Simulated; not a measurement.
# ScAlB4 (built on the sites of a database entry of ScB2): phonon inputs changed, part 2 of 2

Wanted: the effect of changed and faulty phonon settings on ScAlB4 (built on the sites of a database entry of ScB2).

DFT LDA, scalar-relativistic, plane waves, PAW.

So far, highest frequency on the path or at a solved wavevector (cm⁻¹): step 3 (the dispersion) 744.

The structure was built from a prototype and need not be the compound's stable phase.

## Step 5: Test: a typed displacement of 0.08 Å

The change under test: a typed displacement of 0.08 Å. A short step drowns in force noise and a long one picks up anharmonic terms. Against the base run the input also has finite displacements, to which this key belongs, in place of linear response, in the unit cell.

Contents of input.yaml:

```yaml
crystal:
  lattice:
    - [0.0, 2.9945439792, 2.9945439792]
    - [2.9945439792, 0.0, 2.9945439792]
    - [2.9945439792, 2.9945439792, 0.0]
  atoms:
    - { symbol: Sc, position: [0.25, 0.25, 0.25] }
    - { symbol: Al, position: [0.0, 0.0, 0.0] }
    - { symbol: B, position: [0.6435638331, 0.6435638331, 0.6435638331] }
    - { symbol: B, position: [0.0693085008, 0.6435638331, 0.6435638331] }
    - { symbol: B, position: [0.6435638331, 0.0693085008, 0.6435638331] }
    - { symbol: B, position: [0.6435638331, 0.6435638331, 0.0693085008] }
kpoints:
  mp_grid: { grid: [12, 12, 12] }
hamiltonian:
  xc: lda
scf:
  occupations: { method: methfessel_paxton, width: 0.2 }
output:
  eigenvalues: true
phonons:
  method: fd
  supercell: [1, 1, 1]
  amplitude: 0.08
```

Launch:

```console
> dft run input.yaml --threads 8 --pin off --max-ram 14336MiB --backend cpu --events-out ev --progress --plain --runs-dir out
```

Numbers of over 12 decimals in the logs are rounded to 6 here.

Log:

```text
[...]
Crystal: 6 atoms, lattice volume = 53.706 Å³
Basis set: ecut = 420 eV, 1067 PW (Γ)
Bands: 19, of which v1, the nominal top of the filled ones, is band 13 counted from 1 (12 counted from 0)
Symmetry: 24 space group operations
k-points: 72 of 1728 (time reversal used)
[...]
SCF iter   1: F=—  HF=-3198.717395 eV  |F-HF|=—  |Δ(HF+E_count)|=         —  Δρ=9.08e-3  dr2=7.59e-2  ethr=1.77e-3  ⟨swp⟩=5.3  Hψ=6925  notcnv=0
[...]
SCF iter   7: F=-3198.692475 eV  HF=-3198.692475 eV  |F-HF|=2.95e-10  |Δ(HF+E_count)|=  9.29e-10  S|Δr|=    0.00e0  Δρ=8.02e-7  dr2=4.09e-10  ethr=3.85e-12  ⟨swp⟩=8.6  Hψ=5686  notcnv=0
SCF 1 converged in 7 iterations: F = -3198.692475 eV  dr2 = 4.09e-10
[...]
Symmetry: 4 space group operations
k-points: 280 of 1728 (time reversal used)
[...]
SCF iter   8: F=-3198.672031 eV  HF=-3198.672031 eV  |F-HF|=4.55e-12  |Δ(HF+E_count)|=  5.55e-11  S|Δr|=    0.00e0  Δρ=1.17e-7  dr2=7.16e-12  ethr=1.00e-12  ⟨swp⟩=4.0  Hψ=15217  notcnv=0
SCF 2 converged in 8 iterations: F = -3198.672031 eV  dr2 = 7.16e-12
[...]
SCF iter   8: F=-3198.634366 eV  HF=-3198.634366 eV  |F-HF|=2.14e-11  |Δ(HF+E_count)|=  1.51e-10  S|Δr|=    0.00e0  Δρ=2.18e-7  dr2=2.44e-11  ethr=1.00e-12  ⟨swp⟩=4.0  Hψ=16915  notcnv=0
SCF 3 converged in 8 iterations: F = -3198.634366 eV  dr2 = 2.44e-11
Symmetry: 2 space group operations
k-points: 476 of 1728 (time reversal used)
[...]
SCF iter   8: F=-3198.671845 eV  HF=-3198.671845 eV  |F-HF|=1.14e-11  |Δ(HF+E_count)|=  1.07e-10  S|Δr|=    0.00e0  Δρ=1.79e-7  dr2=1.55e-11  ethr=1.00e-12  ⟨swp⟩=4.0  Hψ=27585  notcnv=0
SCF 4 converged in 8 iterations: F = -3198.671845 eV  dr2 = 1.55e-11
[...]
SCF iter   7: F=-3198.675014 eV  HF=-3198.675014 eV  |F-HF|=4.55e-12  |Δ(HF+E_count)|=  8.19e-11  S|Δr|=    0.00e0  Δρ=1.39e-7  dr2=8.12e-12  ethr=1.00e-12  ⟨swp⟩=4.0  Hψ=26802  notcnv=0
SCF 5 converged in 7 iterations: F = -3198.675014 eV  dr2 = 8.12e-12
the harmonic batch is solved at displacements of 0.04 Å and a dr2 threshold of 1.0e-9 eV too, to whose constants those of the typed 0.08 Å and 1.0e-9 eV are held (scf.occupations.method, Limitations)
SCF iter   1: F=—  HF=-3198.717395 eV  |F-HF|=—  |Δ(HF+E_count)|=         —  Δρ=9.08e-3  dr2=7.59e-2  ethr=1.77e-3  ⟨swp⟩=5.3  Hψ=6925  notcnv=0
[...]
SCF iter   7: F=-3198.692475 eV  HF=-3198.692475 eV  |F-HF|=2.95e-10  |Δ(HF+E_count)|=  9.29e-10  S|Δr|=    0.00e0  Δρ=8.02e-7  dr2=4.09e-10  ethr=3.85e-12  ⟨swp⟩=8.6  Hψ=5686  notcnv=0
SCF 6 converged in 7 iterations: F = -3198.692475 eV  dr2 = 4.09e-10
[...]
SCF iter   7: F=-3198.687383 eV  HF=-3198.687383 eV  |F-HF|=3.46e-11  |Δ(HF+E_count)|=  1.87e-10  S|Δr|=    0.00e0  Δρ=3.18e-7  dr2=5.35e-11  ethr=1.00e-12  ⟨swp⟩=4.0  Hψ=16488  notcnv=0
SCF 7 converged in 7 iterations: F = -3198.687383 eV  dr2 = 5.35e-11
[...]
SCF iter   8: F=-3198.677964 eV  HF=-3198.677964 eV  |F-HF|=3.18e-12  |Δ(HF+E_count)|=  5.87e-11  S|Δr|=    0.00e0  Δρ=8.34e-8  dr2=3.80e-12  ethr=1.00e-12  ⟨swp⟩=4.0  Hψ=15821  notcnv=0
SCF 8 converged in 8 iterations: F = -3198.677964 eV  dr2 = 3.80e-12
[...]
SCF iter   8: F=-3198.687533 eV  HF=-3198.687533 eV  |F-HF|=2.27e-12  |Δ(HF+E_count)|=  2.64e-11  S|Δr|=    0.00e0  Δρ=8.96e-8  dr2=3.59e-12  ethr=1.00e-12  ⟨swp⟩=3.9  Hψ=24939  notcnv=0
SCF 9 converged in 8 iterations: F = -3198.687533 eV  dr2 = 3.59e-12
[...]
SCF iter   8: F=-3198.687927 eV  HF=-3198.687927 eV  |F-HF|=9.09e-13  |Δ(HF+E_count)|=  1.64e-11  S|Δr|=    0.00e0  Δρ=7.70e-8  dr2=2.31e-12  ethr=1.00e-12  ⟨swp⟩=3.5  Hψ=23955  notcnv=0
SCF 10 converged in 8 iterations: F = -3198.687927 eV  dr2 = 2.31e-12
WARN: the harmonic batch is taken at displacements of 0.04 Å and a dr2 threshold of 1.0e-9 eV from here on, in place of the typed 0.08 Å and 1.0e-9 eV, a step that its levels, its solves or its constants may not bear out (scf.occupations.method, Limitations); of what is allowed (1 % of a squared frequency or a pattern's product, and what the solves leave) the two part by 1.67
[...]
SCF iter   1: F=—  HF=-3198.717395 eV  |F-HF|=—  |Δ(HF+E_count)|=         —  Δρ=9.08e-3  dr2=7.59e-2  ethr=1.77e-3  ⟨swp⟩=5.3  Hψ=6925  notcnv=0
[...]
SCF iter   7: F=-3198.692475 eV  HF=-3198.692475 eV  |F-HF|=2.95e-10  |Δ(HF+E_count)|=  9.29e-10  S|Δr|=    0.00e0  Δρ=8.02e-7  dr2=4.09e-10  ethr=3.85e-12  ⟨swp⟩=8.6  Hψ=5686  notcnv=0
SCF 11 converged in 7 iterations: F = -3198.692475 eV  dr2 = 4.09e-10
[...]
SCF iter   6: F=-3198.691203 eV  HF=-3198.691203 eV  |F-HF|=4.73e-11  |Δ(HF+E_count)|=  2.92e-10  S|Δr|=    0.00e0  Δρ=4.14e-7  dr2=8.69e-11  ethr=1.00e-12  ⟨swp⟩=4.0  Hψ=16586  notcnv=0
SCF 12 converged in 6 iterations: F = -3198.691203 eV  dr2 = 8.69e-11
[...]
SCF iter   7: F=-3198.688849 eV  HF=-3198.688849 eV  |F-HF|=3.77e-11  |Δ(HF+E_count)|=  2.37e-10  S|Δr|=    0.00e0  Δρ=3.13e-7  dr2=6.14e-11  ethr=1.00e-12  ⟨swp⟩=4.0  Hψ=16486  notcnv=0
SCF 13 converged in 7 iterations: F = -3198.688849 eV  dr2 = 6.14e-11
[...]
SCF iter   7: F=-3198.691266 eV  HF=-3198.691266 eV  |F-HF|=1.27e-11  |Δ(HF+E_count)|=  2.00e-10  S|Δr|=    0.00e0  Δρ=2.72e-7  dr2=2.99e-11  ethr=1.00e-12  ⟨swp⟩=4.0  Hψ=28234  notcnv=0
SCF 14 converged in 7 iterations: F = -3198.691266 eV  dr2 = 2.99e-11
[...]
SCF iter   7: F=-3198.691314 eV  HF=-3198.691314 eV  |F-HF|=1.32e-11  |Δ(HF+E_count)|=  1.39e-10  S|Δr|=    0.00e0  Δρ=2.59e-7  dr2=2.67e-11  ethr=1.00e-12  ⟨swp⟩=4.0  Hψ=27892  notcnv=0
SCF 15 converged in 7 iterations: F = -3198.691314 eV  dr2 = 2.67e-11
the harmonic batch is taken at displacements of 0.02 Å and a dr2 threshold of 1.0e-9 eV from here on, in place of 0.04 Å and 1.0e-9 eV, a step that its levels, its solves or its constants may not bear out (scf.occupations.method, Limitations); of what is allowed (1 % of a squared frequency or a pattern's product, and what the solves leave) the two part by 0.42
SCF converged after 7 iterations
[...]
Free energy (F): -3198.692475 eV
[...]
Internal energy: -3198.694928 eV  (E = F + TS)
E sigma→0 (E₀):  -3198.693088 eV
Entropy (-TS):   0.002453 eV (0.409 meV/atom)
Fermi energy:    12.222304 eV
[...]
--- Forces (eV/Å), atoms counted from 1 ---
  atom   1  Sc     0.00000000    -0.00000000    -0.00000000
  atom   2  Al     0.00000000    -0.00000000    -0.00000000
  atom   3  B      0.00006927     0.00006927     0.00006927
  atom   4  B      0.00006927    -0.00006927    -0.00006927
  atom   5  B     -0.00006927     0.00006927    -0.00006927
  atom   6  B     -0.00006927    -0.00006927     0.00006927
  max |Σ_I F_I| component: 2.29e-16 eV/Å
--- Band table (eV; the first three rows and the last of 72) ---
  k-point 0: bands = [... 9 lower, 9.2906, 9.2906, 9.4030, 9.4030, 9.4030, 12.4498, 16.8860, 16.8860, ... 2 higher]
  k-point 1: bands = [... 9 lower, 9.0881, 9.0881, 9.7415, 9.7966, 9.7966, 12.7713, 16.4473, 16.7726, ... 2 higher]
  k-point 2: bands = [... 9 lower, 9.0402, 9.0402, 10.3667, 10.3667, 10.4286, 13.6600, 15.6333, 16.4438, ... 2 higher]
  k-point 71: bands = [... 9 lower, 9.6759, 9.8450, 10.5492, 12.0897, 14.1696, 14.5700, 15.6027, 15.6264, ... 2 higher]
--- Phonons: 4 displaced members + reference (amplitude 0.02 Å, Σ member SCF iterations 27) ---
  symmetry images taken by loose's conditions (phonons.symmetry_images: auto; settled by the asymmetry read); asymmetry of the core-correction force 7.5e-8 eV/Å at the most on a site, 3.2e-7 eV/Å summed over every site of the supercell
  ASR residual: 1.597e-3 → 0.000e0 eV/Å²; symmetrization residual: 5.173e-4 eV/Å²
  largest component of a force at the reference: 6.9e-5 eV/Å
  ASR residual per site (eV/Å²): 1.60e-3 7.30e-5 3.25e-4 3.25e-4 3.25e-4 3.25e-4
[...]
zero-point energy: 0.379916 eV/cell   skipped modes (ω ≤ 0): 3   left out of the sums: 2.86e-5 of the cell's modes: C_V's classical limit lies that fraction below 3 k_B per atom; for a crystal, a wire or a layer, F and S can be off by more, and a phonons.interpolated_qmesh denser along its periods is the remedy for the sampling
```

Elapsed: 1.7 min, on 8 threads of Arm Neoverse N1, shared host; peak memory 0.88 GiB; 13 min of CPU time.

Numbers from this step:

```yaml
sum_rule_residual_before_enforcement: 0.001597 eV/Å²
highest_optical_mode_at_the_zone_centre_no_lo_to_term: 660.8 cm⁻¹
lowest_optical_zone_centre_mode: 239.3 cm⁻¹
```

Patterns of degenerate modes are one choice out of their space. The modes at Γ (shares of kinetic energy by element, %):

```csv
mode,frequency (cm⁻¹),symmetry,Sc %,Al %,B %
1,0.0,acoustic,39,23,38
2,0.0,acoustic,39,23,38
3,0.0,acoustic,39,23,38
4,239.3,T2,1,59,40
5,239.3,T2,1,59,40
6,239.3,T2,1,59,40
7,323.4,T1,0,0,100
8,323.4,T1,0,0,100
9,323.4,T1,0,0,100
10,357.0,E,0,0,100
11,357.0,E,0,0,100
12,413.7,T2,43,17,40
13,413.7,T2,43,17,40
14,413.7,T2,43,17,40
15,454.8,T2,17,1,82
16,454.8,T2,17,1,82
17,454.8,T2,17,1,82
18,660.8,A1,0,0,100
```

With finite displacements and a typed displacement of 0.08 Å in place of linear response, the modes at Γ move by up to 0.2 cm⁻¹. The program judged the typed step too long and went on with 0.02 Å, as its log says.

## Step 6: Summary of results

```yaml
highest_optical_mode_at_the_zone_centre_no_lo_to_term_base: 661 cm⁻¹
lowest_optical_zone_centre_mode_base: 239 cm⁻¹
highest_optical_mode_at_the_zone_centre_no_lo_to_term_a_typed_displacement_of_0p08_a: 661 cm⁻¹
lowest_optical_zone_centre_mode_a_typed_displacement_of_0p08_a: 239 cm⁻¹
```

With Raman by displacements the run was refused at the start: Raman tensors asked of finite displacements. With finite displacements and a typed displacement of 0.08 Å in place of linear response, the modes at Γ move by up to 0.2 cm⁻¹. The program judged the typed step too long and went on with 0.02 Å, as its log says. The base run itself has imaginary modes: it ran to its end, but the structure is not a minimum. With no gap, or one that is small against the smearing, the frequencies hang on the k mesh and the smearing, most of all near Kohn anomalies. The starting cell was built on a prototype and not taken from a measurement, so the phase need not exist. These are harmonic frequencies at zero temperature: anharmonic shifts, linewidths and thermal expansion are left out.

[Logs are printed without paths, hosts, clocks, repeated set-up lines and the standing remarks that a program may print on its own settings, such as how far it seeks lower states.]

[Hosts, paths, dates, database ids (printed as entryN), source tags and the programs' standing remarks are cut or masked in the printed files.]
